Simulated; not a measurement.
## Carriers in BN (3C polytype, cell built by hand)

Wanted: the gap, valleys, effective masses and constant-relaxation-time transport of BN (3C polytype, cell built by hand).

Main program and level: unnamed code; DFT r2SCAN, scalar-relativistic, plane waves, PAW; PAW set soft_1.

This is a report of a sequence of runs, with most program output left out.

**1. The starting structure**

Symmetry: F-43m, No. 216, cubic system. The conventional cell has a = 3.606 Å, b = 3.606 Å, c = 3.606 Å, α = 90.00°, β = 90.00°, γ = 90.00°. Nearest to B lie 4 N at 1.56 Å. Nearest to N lie 4 B at 1.56 Å. Farther neighbours and most contacts between anions are not listed.

**2. A first look on a coarse mesh**

A coarse mesh with broad smearing shows cheaply whether there is a gap and how far the cell is from rest. The later settings follow from it.

Contents of input.yaml:

```yaml
crystal:
  lattice:
    - [0.0, 1.803122, 1.803122]
    - [1.803122, 0.0, 1.803122]
    - [1.803122, 1.803122, 0.0]
  atoms:
    - { symbol: B, position: [0.0, 0.0, 0.0] }
    - { symbol: "N", position: [0.75, 0.75, 0.75] }
kpoints:
  mp_grid: { grid: [8, 8, 8] }
hamiltonian:
  xc: r2scan
  pseudopotentials: { kind: paw, paw: { folder: soft_1 } }
scf:
  occupations: { method: gaussian, width: 0.1 }
output:
  forces: true
  stress: true
  eigenvalues: true
basis:
  ecutwfc: 600.0
```

On the command line:

```sh
$ dft run input.yaml --threads 4 --pin off --max-ram 9216MiB --backend cpu --events-out ev --progress --plain --runs-dir out
```

The job ended after 1.4 s (4 threads of Intel Xeon at 2.50GHz (Skylake/Cascade Lake), shared host; peak memory 0.34 GiB).

A gap read on the k-mesh alone can miss the band edges.

This step gave:

| Quantity | Value |
| --- | --- |
| free energy | -544.0111 eV |
| pressure | 0.8257 GPa |
| energy per atom | -272.0055 eV |
| volume per atom | 5.862 Å³/atom |
| VBM k | 0, 0, 0 |
| CBM k | 0, -0.5, -0.5 |
| gap on the ground-state mesh | 4.997 eV |
| direct gap on the ground-state mesh | 9.591 eV |

The cell starts near rest (0.8 GPa), and the mesh shows a gap of 5.00 eV.

**3. Relaxation**

Band edges move by tens of meV for each per cent of volume, so cell and ions are relaxed before anything is read from the bands.

input.yaml, the sections that differ from step 2:

```yaml
kpoints:
  mp_grid: { grid: [10, 10, 10] }
scf:
  occupations: { method: gaussian, width: 0.02 }
relax:
  adjacent_minimum: "off"
  f_tol: 0.005
  max_steps: 80
  cell: { stress_tol: 0.05 }
# crystal, hamiltonian, output, basis: as in step 2
```

Wall time 5.7 s (4 threads); peak memory 0.37 GiB; 17 s of CPU time.

Little changed from the start: no atom moved by 0.005 Å and no cell edge by 0.1 %.

Numbers from this step:

```yaml
free_energy: -544.0114 eV
pressure: -7.51e-5 GPa
energy_per_atom: -272.0057 eV
volume_per_atom: 5.875 Å³/atom
gap_on_the_ground_state_mesh: 4.994 eV
direct_gap_on_the_ground_state_mesh: 9.581 eV
```

**4. Tighter thresholds**

The runs that follow take small differences, which need a base closer to rest than an ordinary relaxation gives.

input.yaml, the sections that differ from step 3:

```yaml
crystal:
  lattice:
    - [0.0, 1.8043826694, 1.8043826694]
    - [1.8043826694, 0.0, 1.8043826694]
    - [1.8043826694, 1.8043826694, 0.0]
  atoms:
    - { symbol: B, position: [0.0, 0.0, 0.0] }
    - { symbol: "N", position: [0.75, 0.75, 0.75] }
scf:
  occupations: { method: fixed }
relax:
  adjacent_minimum: "off"
  f_tol: 0.001
  max_steps: 60
  cell: { stress_tol: 0.01 }
# kpoints, hamiltonian, output, basis: as in step 3
```

It took 3.2 s on 4 threads; peak memory 0.37 GiB; 9.4 s of CPU time.

Little changed from the start: no atom moved by 0.005 Å and no cell edge by 0.1 %.

This step gave:

```
pressure : -1.75e-5 GPa
```

**5. Band mesh and path**

Transport needs the bands over the whole zone. They are solved at fixed density on 18×18×18 points, with empty bands.

input.yaml, the sections that differ from step 4:

```yaml
kpoints:
  mp_grid: { grid: [10, 10, 10] }
  band_path:
    path:
      - [[0.0, 0.0, 0.0], [-0.5, -0.5, 0.0], [-0.375, -0.375, 0.25]]
      - [[-0.375, 0.0, 0.375], [0.0, 0.0, 0.0], [0.0, 0.0, 0.5], [-0.5, -0.25, 0.25], [-0.5, -0.5, 0.0]]
    npoints: 8
scf:
  occupations: { method: gaussian, width: 0.01 }
  n_extra_bands: 8
output:
  eigenvalues: true
  boltztrap: { nscf_kmesh: [18, 18, 18] }
checkpoint:
  read: start.run
  write: ck
  compress: false
  write_wavefunctions: false
  write_every: 100000
# crystal, hamiltonian, basis: as in step 4
# relax: removed
```

Wall time 3.8 s (4 threads); peak memory 0.33 GiB; 12 s of CPU time.

The electronic bands at the labelled points (eV, zero at the Fermi level of the run; v1 is the highest filled band, c1 the lowest empty one):

```
    point      v3      v2     v1    c1
        Γ   -2.50   -2.50  -2.50  7.08
  halfway   -6.72   -5.63  -5.63  4.95
        X  -11.85   -7.62  -7.62  2.50
  halfway  -11.63   -8.70  -7.39  3.48
        U  -11.03  -10.43  -6.75  5.03
jump to K  -11.03  -10.43  -6.75  5.03
  halfway   -8.52   -6.58  -3.66  8.96
        Γ   -2.50   -2.50  -2.50  7.08
  halfway   -8.23   -3.67  -3.67  7.88
        L  -13.62   -4.52  -4.52  8.33
  halfway  -12.59   -7.55  -6.08  7.86
        W  -10.49   -9.74  -9.21  7.87
  halfway  -11.41   -8.47  -8.46  4.63
        X  -11.85   -7.62  -7.62  2.50
```

The path shows an indirect gap of 4.99 eV (valence top at Γ, conduction bottom at X). The least direct gap is 9.58 eV.

**6. Effective masses**

Central differences along 13 directions give the curvature at each extremum. Two step lengths are used, which the caption names.

input.yaml, the sections that differ from step 5:

```yaml
kpoints:
  mp_grid: { grid: [10, 10, 10] }
output:
  eigenvalues: true
  eigenstates:
    kpoints:
      - [0.0, -0.5, -0.5]
      - [0.0, -0.497702589, -0.497702589]
      - [0.002297411, -0.5, -0.497702589]
      - [0.002297411, -0.497702589, -0.5]
      - [0.001624515, -0.498375485, -0.49675097]
      - [-0.001624515, -0.498375485, -0.5]
      - [0.001624515, -0.49675097, -0.498375485]
      - [-0.001624515, -0.5, -0.498375485]
      [... 98 more points cut here ...]
# crystal, hamiltonian, scf, basis, checkpoint: as in step 5
```

The job ended after 2.8 s (4 threads; peak memory 0.33 GiB).

This step gave:

```yaml
gap: 4.995 eV
least_direct_gap_at_the_extrema: 9.581 eV
```

Principal masses from central differences at 0.008 and 0.03 1/Å; none where several bands meet, where no mass tensor could be fitted or where the gap at the point is too small for a parabola. Band extrema:

```
      band  point  k1    k2    k3  valleys in the zone  degeneracy  E - E_VBM (eV)  direct gap there (eV)  m1 (m_e)  m2 (m_e)  m3 (m_e)  DOS mass of one valley (m_e)  conductivity mass (m_e)  non-parabolicity (1/eV)
conduction      X   0  -0.5  -0.5                    3           1           4.995                  10.11     0.291     0.291     0.871                          0.42                    0.375                        -
   valence      Γ   0     0     0                    1           3               0                  9.581         -         -         -                             -                        -                        -
```

Cartesian directions of the cell. Directional masses, by row:

```
      band  point  branch from the edge  offset from the edge (eV)  m along 100 (m_e)  m along 010 (m_e)  m along 001 (m_e)  m along 110 (m_e)  m along 101 (m_e)  m along 011 (m_e)  m along 111 (m_e)
conduction      X                     1                          0              0.871              0.291              0.291              0.437              0.437              0.292              0.375
   valence      Γ                     1                          0              0.504              0.504              0.504               3.72               3.72               3.72               1.21
   valence      Γ                     2                          0              0.504              0.504              0.504              0.511              0.511              0.511               1.21
   valence      Γ                     3                          0              0.445              0.445              0.445              0.258              0.258              0.258              0.219
```

The band alignment (eV, zero at the valence-band maximum):

```
              energy (eV)
conduction X         4.99
   valence Γ         0.00
   valence Γ         0.00
   valence Γ         0.00
```

The refined gap is 4.995 eV, within a few meV of the value on the ground-state mesh. The valence top is threefold here, which spin–orbit coupling would split.

[end of part 1 of 2]

[Launcher and loader lines and one remark on files are left out of these logs.]

[Logs are printed without paths, hosts, clocks, repeated set-up lines and the standing remarks that a program may print on its own settings, such as how far it seeks lower states.]

[Hosts, paths, dates, database ids (printed as entryN), source tags and the programs' standing remarks are cut or masked in the printed files.]
